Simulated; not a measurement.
# Ag(100) / 4 layers LiF / Ag(100): current against voltage, part 2 of 2

Aim: the current through Ag(100) / 4 layers LiF / Ag(100) against voltage, with the density solved under bias.

unnamed code; plane-wave DFT, PBE+D3(BJ), PAW files; relaxation of a short slab with its lowest layers held; PAW set soft_1 (the session's first sound run).

So far. Step 2 (Relaxation of a short slab): The largest force component on a free atom ends at 0.012 eV/Å, under the tolerance of 0.03, after 6 steps.

**3. Current against voltage**

Bulk layers are now laid under and over the relaxed middle, so that the leads repeat exactly. The density is solved on a 7×7 mesh with one point along the slab's normal, since vacuum closes the cell; the transmission takes a finer 18×18 mesh, because tunnelling weighs small parts of the zone. The current is taken at 300 K, and the energy step of 0.036 eV resolves that Fermi function; the density is filled with the wider smearing of 0.1 eV, which the coarser mesh needs. The outer part of each lead acts as a reservoir.

This step: plane-wave DFT, PBE, PAW files; density and current solved under bias between two reservoirs (Landauer), middle relaxed in a short slab, bulk layers laid on; PAW set soft_1.

System of this step: Ag(100) / 4 layers LiF / Ag(100). The cell holds 33 atoms: 25 Ag, 4 F and 4 Li. Its edges and angles: a = 2.889 Å, b = 2.889 Å, c = 72.312 Å, α = 90.0°, β = 90.0°, γ = 90.0°. It derives from LiF and Ag. Regions: left lead, 13 atoms (13 Ag); barrier, 8 atoms (4 F and 4 Li); right lead, 12 atoms (12 Ag). Vacuum lies along c.

Contents of input.yaml:

```yaml
crystal:
  lattice:
    - [2.8893797293, 0.0, 0.0]
    - [0.0, 2.8893797293, 0.0]
    - [0.0, 0.0, 72.3124488879]
  atoms:
    - { symbol: Ag, position: [0.0, 0.0, 0.0968021428] }
    - { symbol: Ag, position: [0.5, 0.5, 0.1250559224] }
    - { symbol: Ag, position: [0.0, 0.0, 0.1533097021] }
    - { symbol: Ag, position: [0.5, 0.5, 0.1815634818] }
    - { symbol: Ag, position: [0.0, 0.0, 0.2098172615] }
    - { symbol: Ag, position: [0.5, 0.5, 0.2380710412] }
    - { symbol: Ag, position: [0.0, 0.0, 0.2663248209] }
    - { symbol: Ag, position: [0.5, 0.5, 0.2945786006] }
    - { symbol: Ag, position: [0.0, 0.0, 0.3228323803] }
    - { symbol: Ag, position: [0.5, 0.5, 0.35108616] }
    - { symbol: Ag, position: [0.0, 0.0, 0.3793399397] }
    - { symbol: Ag, position: [0.5, 0.5, 0.4077531915] }
    - { symbol: Ag, position: [0.0, 0.0, 0.4357161162] }
    - { symbol: F, position: [0.0, 0.0, 0.4731511564] }
    - { symbol: Li, position: [0.5, 0.5, 0.4732667572] }
    - { symbol: F, position: [0.5, 0.5, 0.500527045] }
    - { symbol: Li, position: [0.0, 0.0, 0.5005244455] }
    - { symbol: F, position: [0.0, 0.0, 0.5278866672] }
    - { symbol: Li, position: [0.5, 0.5, 0.5278646734] }
    - { symbol: F, position: [0.5, 0.5, 0.5552460315] }
    - { symbol: Li, position: [0.0, 0.0, 0.5551066508] }
    - { symbol: Ag, position: [0.5, 0.5, 0.5926911643] }
    - { symbol: Ag, position: [0.0, 0.0, 0.6206600603] }
    - { symbol: Ag, position: [0.5, 0.5, 0.64891384] }
    - { symbol: Ag, position: [0.0, 0.0, 0.6771676197] }
    - { symbol: Ag, position: [0.5, 0.5, 0.7054213994] }
    - { symbol: Ag, position: [0.0, 0.0, 0.7336751791] }
    - { symbol: Ag, position: [0.5, 0.5, 0.7619289588] }
    - { symbol: Ag, position: [0.0, 0.0, 0.7901827385] }
    - { symbol: Ag, position: [0.5, 0.5, 0.8184365182] }
    - { symbol: Ag, position: [0.0, 0.0, 0.8466902979] }
    - { symbol: Ag, position: [0.5, 0.5, 0.8749440776] }
    - { symbol: Ag, position: [0.0, 0.0, 0.9031978572] }
kpoints:
  mp_grid: { grid: [7, 7, 1] }
hamiltonian:
  xc: pbe
  pseudopotentials: { kind: paw, paw: { folder: soft_1 } }
scf:
  occupations: { method: fermi_dirac, width: 0.1 }
  max_iter: 80
output:
  current_voltage:
    leads: [[4, 6], [27, 29]]
    bias: [0.25, 0.5, 1.0]
    kmesh: [18, 18]
    de: 0.036
    electrode_ends: [12, 21]
  write_potential: true
  write_density: true
  volumetric_format: npy
  elf: true
```

Run with:

```sh
$ dft run input.yaml --threads 4 --pin off --max-ram 15360MiB --backend cpu --events-out ev --progress --plain --runs-dir out
```

Numbers of over 12 decimals in the logs are rounded to 6 here.

The program printed:

```text
[...]
Crystal: 33 atoms, lattice volume = 603.702 Å³
Basis set: ecut = 420 eV, 11725 PW (Γ)
Bands: 309, of which v1, the nominal top of the filled ones, is band 258 counted from 1 (257 counted from 0)
Symmetry: 8 space group operations
[...]
k-points: 10 of 49
[...]
SCF iter   1: F=—  HF=-193837.945958 eV  |F-HF|=—  |Δ(HF+E_count)|=         —  Δρ=7.13e-2  dr2=9.04e1  ethr=3.10e-3  ⟨swp⟩=5.9  Hψ=10580  notcnv=0  defer=137
[...]
SCF iter  12: F=-193828.266340 eV  HF=-193828.266340 eV  |F-HF|=4.54e-9  |Δ(HF+E_count)|=   2.51e-8  Δρ=1.69e-6  dr2=1.72e-8  ethr=1.94e-11  ⟨swp⟩=13.9  Hψ=14863  notcnv=0
SCF 1 converged in 12 iterations: F = -193828.266340 eV  dr2 = 1.72e-8
[...]
bias +0 V, iteration  1: dr2 6.78e-2 eV, mean Fermi level 12.0333 eV
bias +0 V, iteration  2: dr2 6.47e-3 eV, mean Fermi level 12.0291 eV
bias +0 V, iteration  3: dr2 3.06e-4 eV, mean Fermi level 12.0310 eV
bias +0 V, iteration  4: dr2 2.79e-5 eV, mean Fermi level 12.0309 eV
bias +0 V, iteration  5: dr2 3.81e-6 eV, mean Fermi level 12.0311 eV
bias +0 V, iteration  6: dr2 4.33e-7 eV, mean Fermi level 12.0312 eV
bias +0 V, iteration  7: dr2 2.05e-8 eV, mean Fermi level 12.0313 eV
bias +0.25 V, iteration  1: dr2 1.11e1 eV, mean Fermi level 12.0303 eV
bias +0.25 V, iteration  2: dr2 1.80e0 eV, mean Fermi level 12.0285 eV
bias +0.25 V, iteration  3: dr2 2.25e-2 eV, mean Fermi level 12.0277 eV
bias +0.25 V, iteration  4: dr2 3.03e-4 eV, mean Fermi level 12.0276 eV
bias +0.25 V, iteration  5: dr2 1.99e-5 eV, mean Fermi level 12.0276 eV
bias +0.25 V, iteration  6: dr2 2.20e-6 eV, mean Fermi level 12.0276 eV
bias +0.25 V, iteration  7: dr2 1.95e-7 eV, mean Fermi level 12.0276 eV
bias +0.25 V, iteration  8: dr2 2.83e-8 eV, mean Fermi level 12.0276 eV
bias +0.5 V, iteration  1: dr2 2.37e-6 eV, mean Fermi level 12.0240 eV
bias +0.5 V, iteration  2: dr2 1.25e-7 eV, mean Fermi level 12.0239 eV
bias +0.5 V, iteration  3: dr2 3.01e-8 eV, mean Fermi level 12.0239 eV
bias +1 V, iteration  1: dr2 1.17e-5 eV, mean Fermi level 12.0165 eV
bias +1 V, iteration  2: dr2 9.92e-7 eV, mean Fermi level 12.0167 eV
bias +1 V, iteration  3: dr2 3.19e-7 eV, mean Fermi level 12.0168 eV
bias +1 V, iteration  4: dr2 4.45e-8 eV, mean Fermi level 12.0168 eV
transmission: 253 of 2475 steps passed
transmission: 495 of 2475 steps passed
[...]
transmission: 2475 of 2475 steps passed
WARN: The output density's exchange-correlation potential varies sharply where the density is thin. Do not read a vacuum level from v_tot or v_xc, or from such a field of the output density. On a cell that repeats whose density bears no net charge and no dipole along the vacuum's axis use v_es (v_loc + v_h of the components); under efield.dipole_correction with no amplitude use v_es + v_field, which holds any externa [...]
SCF converged after 12 iterations
Free energy (F): -193828.266340 eV
[...]
Internal energy: -193828.092233 eV  (E = F + TS)
E sigma→0 (E₀):  -193828.179287 eV
Entropy (-TS):   -0.174108 eV (-5.276 meV/atom)
Fermi energy:    12.027828 eV
[...]
--- Band table (eV; the first three rows and the last of 10) ---
  k-point 0: bands = [... 254 lower, 9.1642, 9.1642, 9.2044, 9.2044, 9.2262, 9.2262, 9.4189, 9.6962, ... 47 higher]
  k-point 1: bands = [... 254 lower, 9.1453, 9.1673, 9.1719, 9.1948, 9.4639, 9.7359, 10.2240, 10.5054, ... 47 higher]
  k-point 2: bands = [... 254 lower, 9.1197, 9.3076, 9.6535, 10.0307, 10.4941, 10.8658, 11.4475, 11.7862, ... 47 higher]
  k-point 9: bands = [... 254 lower, 14.2666, 14.5832, 14.5856, 14.6746, 14.8619, 15.1078, 15.2616, 15.2663, ... 47 higher]
--- Current–voltage curve ---
  leads      : [4, 6] from 7.00 to 27.43 and [27, 29] from 44.88 to 65.31 Å, reservoirs outside 20.00 and 52.31
  electrodes : end at 31.51 and 42.86 Å
  density    : 347 bands, filled at a thermal energy of 1.000e-1 eV; current at 300 K
  bias (V)   current (A)   every other point   every other energy   edges, levels   drop (V)   electrons moved   misfit (meV)   iterations
        +0      0.0000e0            0.0000e0             0.0000e0        0.0000e0     +0.000            0.00e0           68.5   7
     +0.25    4.1680e-11          4.7787e-11           4.1707e-11      4.5269e-14     +0.249           1.28e-3           67.8   8
      +0.5    8.3524e-11          9.6390e-11           8.3523e-11      5.1315e-15     +0.497           2.57e-3           67.2   3
        +1    1.5733e-10          1.6991e-10           1.5735e-10      2.2373e-14     +0.995           5.15e-3           66.1   4
  At 0 V the conductance is 1.6505e-10 S, 1.9771e9 S/m².
```

The job ended after 8.4 min (4 threads of Intel Xeon Platinum 8375C at 2.90GHz (Ice Lake), shared host; peak memory 5.2 GiB; 31 min of CPU time).

This run has no spin polarisation although its electron count is odd.

Numbers from this step:

| Item | Value |
| --- | --- |
| free energy | -193828.2663 eV |
| energy at zero smearing | -193828.1793 eV |
| Fermi energy | 12.03 eV |
| conductance at 0 V | 1.98e9 S/m² |
| conductance at 0 V per cell | 2.13e-6 G₀ |
| current at 0.25 V | 4.17e-11 A |
| voltage drop at 0.25 V | 0.2486 V |
| current at 0.5 V | 8.35e-11 A |
| voltage drop at 0.5 V | 0.4972 V |
| current at 1 V | 1.57e-10 A |
| voltage drop at 1 V | 0.9947 V |
| cell area | 8.349 Å² |
| I/V at the lowest positive bias, per cell | 2.15e-6 G₀ |

Cell area 8.349 Å². Table of current through one cell, I by bias:

| bias (V) | current through one cell, I (pA) |
| --- | --- |
| 0.000 | 0 |
| 0.250 | 41.7 |
| 0.500 | 83.5 |
| 1.000 | 157 |

Curves for up to five of the biases; the window between the two Fermi levels is ±V/2. Transmission per spin, zone mean against energy, zero at the mean Fermi level; read off at these points:

| energy (eV) | 0 V | 0.25 V | 0.5 V | 1 V |
| --- | --- | --- | --- | --- |
| -0.792 | - | - | - | 2.2e-6 |
| -0.720 | - | - | - | 2.2e-6 |
| -0.648 | - | - | - | 2.2e-6 |
| -0.540 | - | - | 2.2e-6 | 2.2e-6 |
| -0.468 | - | - | 2.0e-6 | 2.2e-6 |
| -0.396 | - | 1.9e-6 | 2.1e-6 | 2.2e-6 |
| -0.324 | - | 2.1e-6 | 2.2e-6 | 2.2e-6 |
| -0.252 | 2.1e-6 | 2.1e-6 | 2.0e-6 | 2.2e-6 |
| -0.144 | 2.1e-6 | 2.1e-6 | 2.1e-6 | 2.2e-6 |
| -0.072 | 2.2e-6 | 2.1e-6 | 2.1e-6 | 2.2e-6 |
| -0.036 | 2.3e-6 | 2.1e-6 | 2.1e-6 | 2.2e-6 |
| 0.000 | 2.1e-6 | 2.2e-6 | 2.2e-6 | 2.1e-6 |
| 0.072 | 2.2e-6 | 2.2e-6 | 2.2e-6 | 2.0e-6 |
| 0.144 | 2.2e-6 | 2.2e-6 | 2.2e-6 | 1.9e-6 |
| 0.252 | 2.3e-6 | 2.3e-6 | 2.2e-6 | 1.9e-6 |
| 0.324 | - | 2.3e-6 | 2.1e-6 | 1.9e-6 |
| 0.396 | - | 2.4e-6 | 1.9e-6 | 1.9e-6 |
| 0.468 | - | - | 1.9e-6 | 1.8e-6 |
| 0.540 | - | - | 2.0e-6 | 1.9e-6 |
| 0.648 | - | - | - | 1.9e-6 |
| 0.720 | - | - | - | 2.0e-6 |
| 0.792 | - | - | - | 2.1e-6 |

Table of open channels of the leads at 0 V, zone mean by energy, zero at the Fermi level:

| energy (eV) | channels left | channels right |
| --- | --- | --- |
| -0.288 | 0.892 | 0.892 |
| -0.252 | 0.904 | 0.904 |
| -0.216 | 0.904 | 0.904 |
| -0.180 | 0.904 | 0.904 |
| -0.144 | 0.904 | 0.904 |
| -0.108 | 0.904 | 0.904 |
| -0.072 | 0.892 | 0.904 |
| -0.036 | 0.904 | 0.904 |
| 0.000 | 0.904 | 0.929 |
| 0.036 | 0.929 | 0.929 |
| 0.072 | 0.929 | 0.929 |
| 0.108 | 0.954 | 0.954 |
| 0.144 | 0.954 | 0.954 |
| 0.180 | 0.954 | 0.954 |
| 0.216 | 0.954 | 0.954 |
| 0.252 | 0.941 | 0.929 |
| 0.288 | 0.929 | 0.929 |

Table of Hartree potential energy less that at 0 V, planar mean by z:

| z (Å) | 0.25 V (eV) | 0.5 V (eV) | 1 V (eV) |
| --- | --- | --- | --- |
| 0.0 | -0.00298 | -0.00552 | -0.0137 |
| 2.5 | 0.0543 | 0.109 | 0.218 |
| 5.0 | 0.108 | 0.217 | 0.435 |
| 7.5 | 0.121 | 0.241 | 0.483 |
| 10.0 | 0.121 | 0.242 | 0.484 |
| 12.5 | 0.121 | 0.242 | 0.485 |
| 15.0 | 0.121 | 0.243 | 0.485 |
| 17.5 | 0.121 | 0.241 | 0.483 |
| 20.0 | 0.121 | 0.242 | 0.484 |
| 22.5 | 0.121 | 0.243 | 0.486 |
| 25.0 | 0.121 | 0.242 | 0.485 |
| 27.5 | 0.121 | 0.242 | 0.485 |
| 30.0 | 0.120 | 0.240 | 0.480 |
| 32.5 | 0.117 | 0.233 | 0.467 |
| 35.0 | 0.0580 | 0.116 | 0.232 |
| 37.5 | -0.0140 | -0.0282 | -0.0561 |
| 40.0 | -0.0809 | -0.162 | -0.324 |
| 42.5 | -0.128 | -0.257 | -0.513 |
| 45.0 | -0.128 | -0.256 | -0.512 |
| 47.5 | -0.129 | -0.257 | -0.514 |
| 50.0 | -0.128 | -0.256 | -0.513 |
| 52.5 | -0.127 | -0.255 | -0.509 |
| 55.0 | -0.127 | -0.254 | -0.508 |
| 57.5 | -0.129 | -0.257 | -0.513 |
| 60.0 | -0.130 | -0.260 | -0.518 |
| 62.5 | -0.129 | -0.258 | -0.515 |
| 65.0 | -0.128 | -0.256 | -0.511 |
| 67.5 | -0.112 | -0.223 | -0.450 |
| 70.0 | -0.0560 | -0.112 | -0.228 |

Valence density in the ca plane at fractional y = 0.000, with atoms of Ag and F and Li within 0.2 Å of it. It is the smooth field of the valence electrons, not physical close to the nuclei.

Ten steps, logarithmic in the rise over the least value, from '0' (0 e/Å³) to '9' (20 e/Å³), each cell a mean:
```
14798621000147997311378631366214786313651000
13566421000125664200245310021002453100210000
11233211111112332100011100000000111000000000
11111111111111111000000000000000000000000000
11122111111111221000001000000000010000000000
12454311111113553100123210000001232100000000
14788521000136886311357520144113665202430000
15899731000147997411479741477314897314762000
```
Columns run along c (16.0 Å, from fractional 0.36 to 0.58 of the cell), rows up along a (2.9 Å). Atoms in or near the plane, at fractional coordinates: Ag at (0.38, 0.00), Ag at (0.44, 0.00), F at (0.47, 0.00), Li at (0.50, 0.00), F at (0.53, 0.00), Li at (0.56, 0.00).

ELF in the ca plane at fractional y = 0.000, with atoms of Ag and F and Li within 0.2 Å of it. It is the smooth field of the valence electrons, not physical close to the nuclei.

Values in units of 1e-1, 5 rows by 16 columns, each cell a mean:
```
1.7 2.0 5.4 3.6 1.6 1.9 5.1 4.0 3.0 7.6 4.0 4.4 3.5 7.6 3.7 4.8
1.7 1.8 2.6 2.1 1.7 1.8 2.5 2.2 1.2 4.6 1.3 0.2 1.1 4.6 1.2 0.2
1.7 1.9 1.7 1.9 1.7 1.8 1.8 1.7 0.5 0.8 0.3 0.3 0.2 0.8 0.3 0.3
1.7 1.8 3.5 2.5 1.7 1.8 3.3 2.7 1.8 6.7 2.4 0.3 1.9 6.7 2.1 0.3
1.6 2.1 6.2 4.0 1.6 2.0 5.9 4.4 3.3 7.0 4.3 6.9 3.9 7.0 4.1 7.5
```
Columns run along c (16.0 Å, from fractional 0.34 to 0.57 of the cell), rows up along a (2.9 Å). Atoms in or near the plane, at fractional coordinates: Ag at (0.38, 0.00), Ag at (0.44, 0.00), F at (0.47, 0.00), Li at (0.50, 0.00), F at (0.53, 0.00), Li at (0.56, 0.00).

Electrostatic potential energy in the ca plane at fractional y = 0.000, with atoms of Ag and F and Li within 0.2 Å of it. With pseudopotentials it is smooth inside the atoms' cores, unlike the true potential.

Ten even steps from '0' (-27 eV) to '9' (15 eV), each cell a mean:
```
82017962158810178512589999999524525999997345
97579986689975799866899999999742247999998522
99999999999999999999999999999986689999999876
99999999999999999999999999999999999999999999
99999999999999999999999999999998899999999988
99899998889998999888899999999864468999999644
94138974369931389634799999999633326999997323
81005850048700068400589999999526725999996258
```
Columns run along c (16.0 Å, from fractional 0.46 to 0.68 of the cell; values clipped at the 3rd and 97th percentile), rows up along a (2.9 Å). Atoms in or near the plane, at fractional coordinates: F at (0.47, 0.00), Li at (0.50, 0.00), F at (0.53, 0.00), Li at (0.56, 0.00), Ag at (0.62, 0.00), Ag at (0.68, 0.00).

The biased cycles converged, and the potential of a lead differs from one period to the next by at most 68 meV, more than the few hundredths of an eV wanted.

By hand: at 1 V the transmission averages 2.0e-6 per spin between −V/2 and V/2, so I ≈ G0 T V = 7.748×10⁻⁵ S × 2.0e-6 × 1 V = 1.6e-10 A, against 1.6e-10 A from the program's sum.

**4. Slope of the curve**

This step: plane-wave DFT, PBE, PAW files; density and current solved under bias between two reservoirs (Landauer), differences of the sweep; PAW set soft_1.

dI/dV by differences against bias:

| bias (V) | dI/dV by differences (G0 a cell) |
| --- | --- |
| 0.125 | 2.2e-6 |
| 0.375 | 2.2e-6 |
| 0.750 | 1.9e-6 |

**5. Results**

| Property | Result |
| --- | --- |
| conductance at 0 V | 2.0e9 S/m² |
| current density at 0.25 V | 4.99e8 A/m² |
| current density at 0.5 V | 1.00e9 A/m² |
| current density at 1 V | 1.88e9 A/m² |
| voltage drop at 1 V | 0.995 V |

What this shows: The junction passes 1.9e9 A/m² at 1 V and has a conductance of 2.0e9 S/m² at 0 V. With 2.1e-6 G0 per surface cell the junction is in the tunnelling regime. 99.5 % of the bias falls between the cuts in the two leads at 1 V, the rest at the reservoirs. I/V changes by a factor of 0.94 from 0.25 to 1 V: the curve is close to ohmic. The leads' potential fails to repeat by up to 68 meV, more than the few hundredths of an eV wanted. On every other k-point the current differs by up to 15 % (at 0.5 V), so the mesh isn't converged. A semilocal functional makes the barrier's gap too small, which is expected to leave the current too high. The LiF is strained by 1.5 % in plane.

[Logs are printed without paths, hosts, clocks, repeated set-up lines and the standing remarks that a program may print on its own settings, such as how far it seeks lower states.]

[Hosts, paths, dates, database ids (printed as entryN), source tags and the programs' standing remarks are cut or masked in the printed files.]
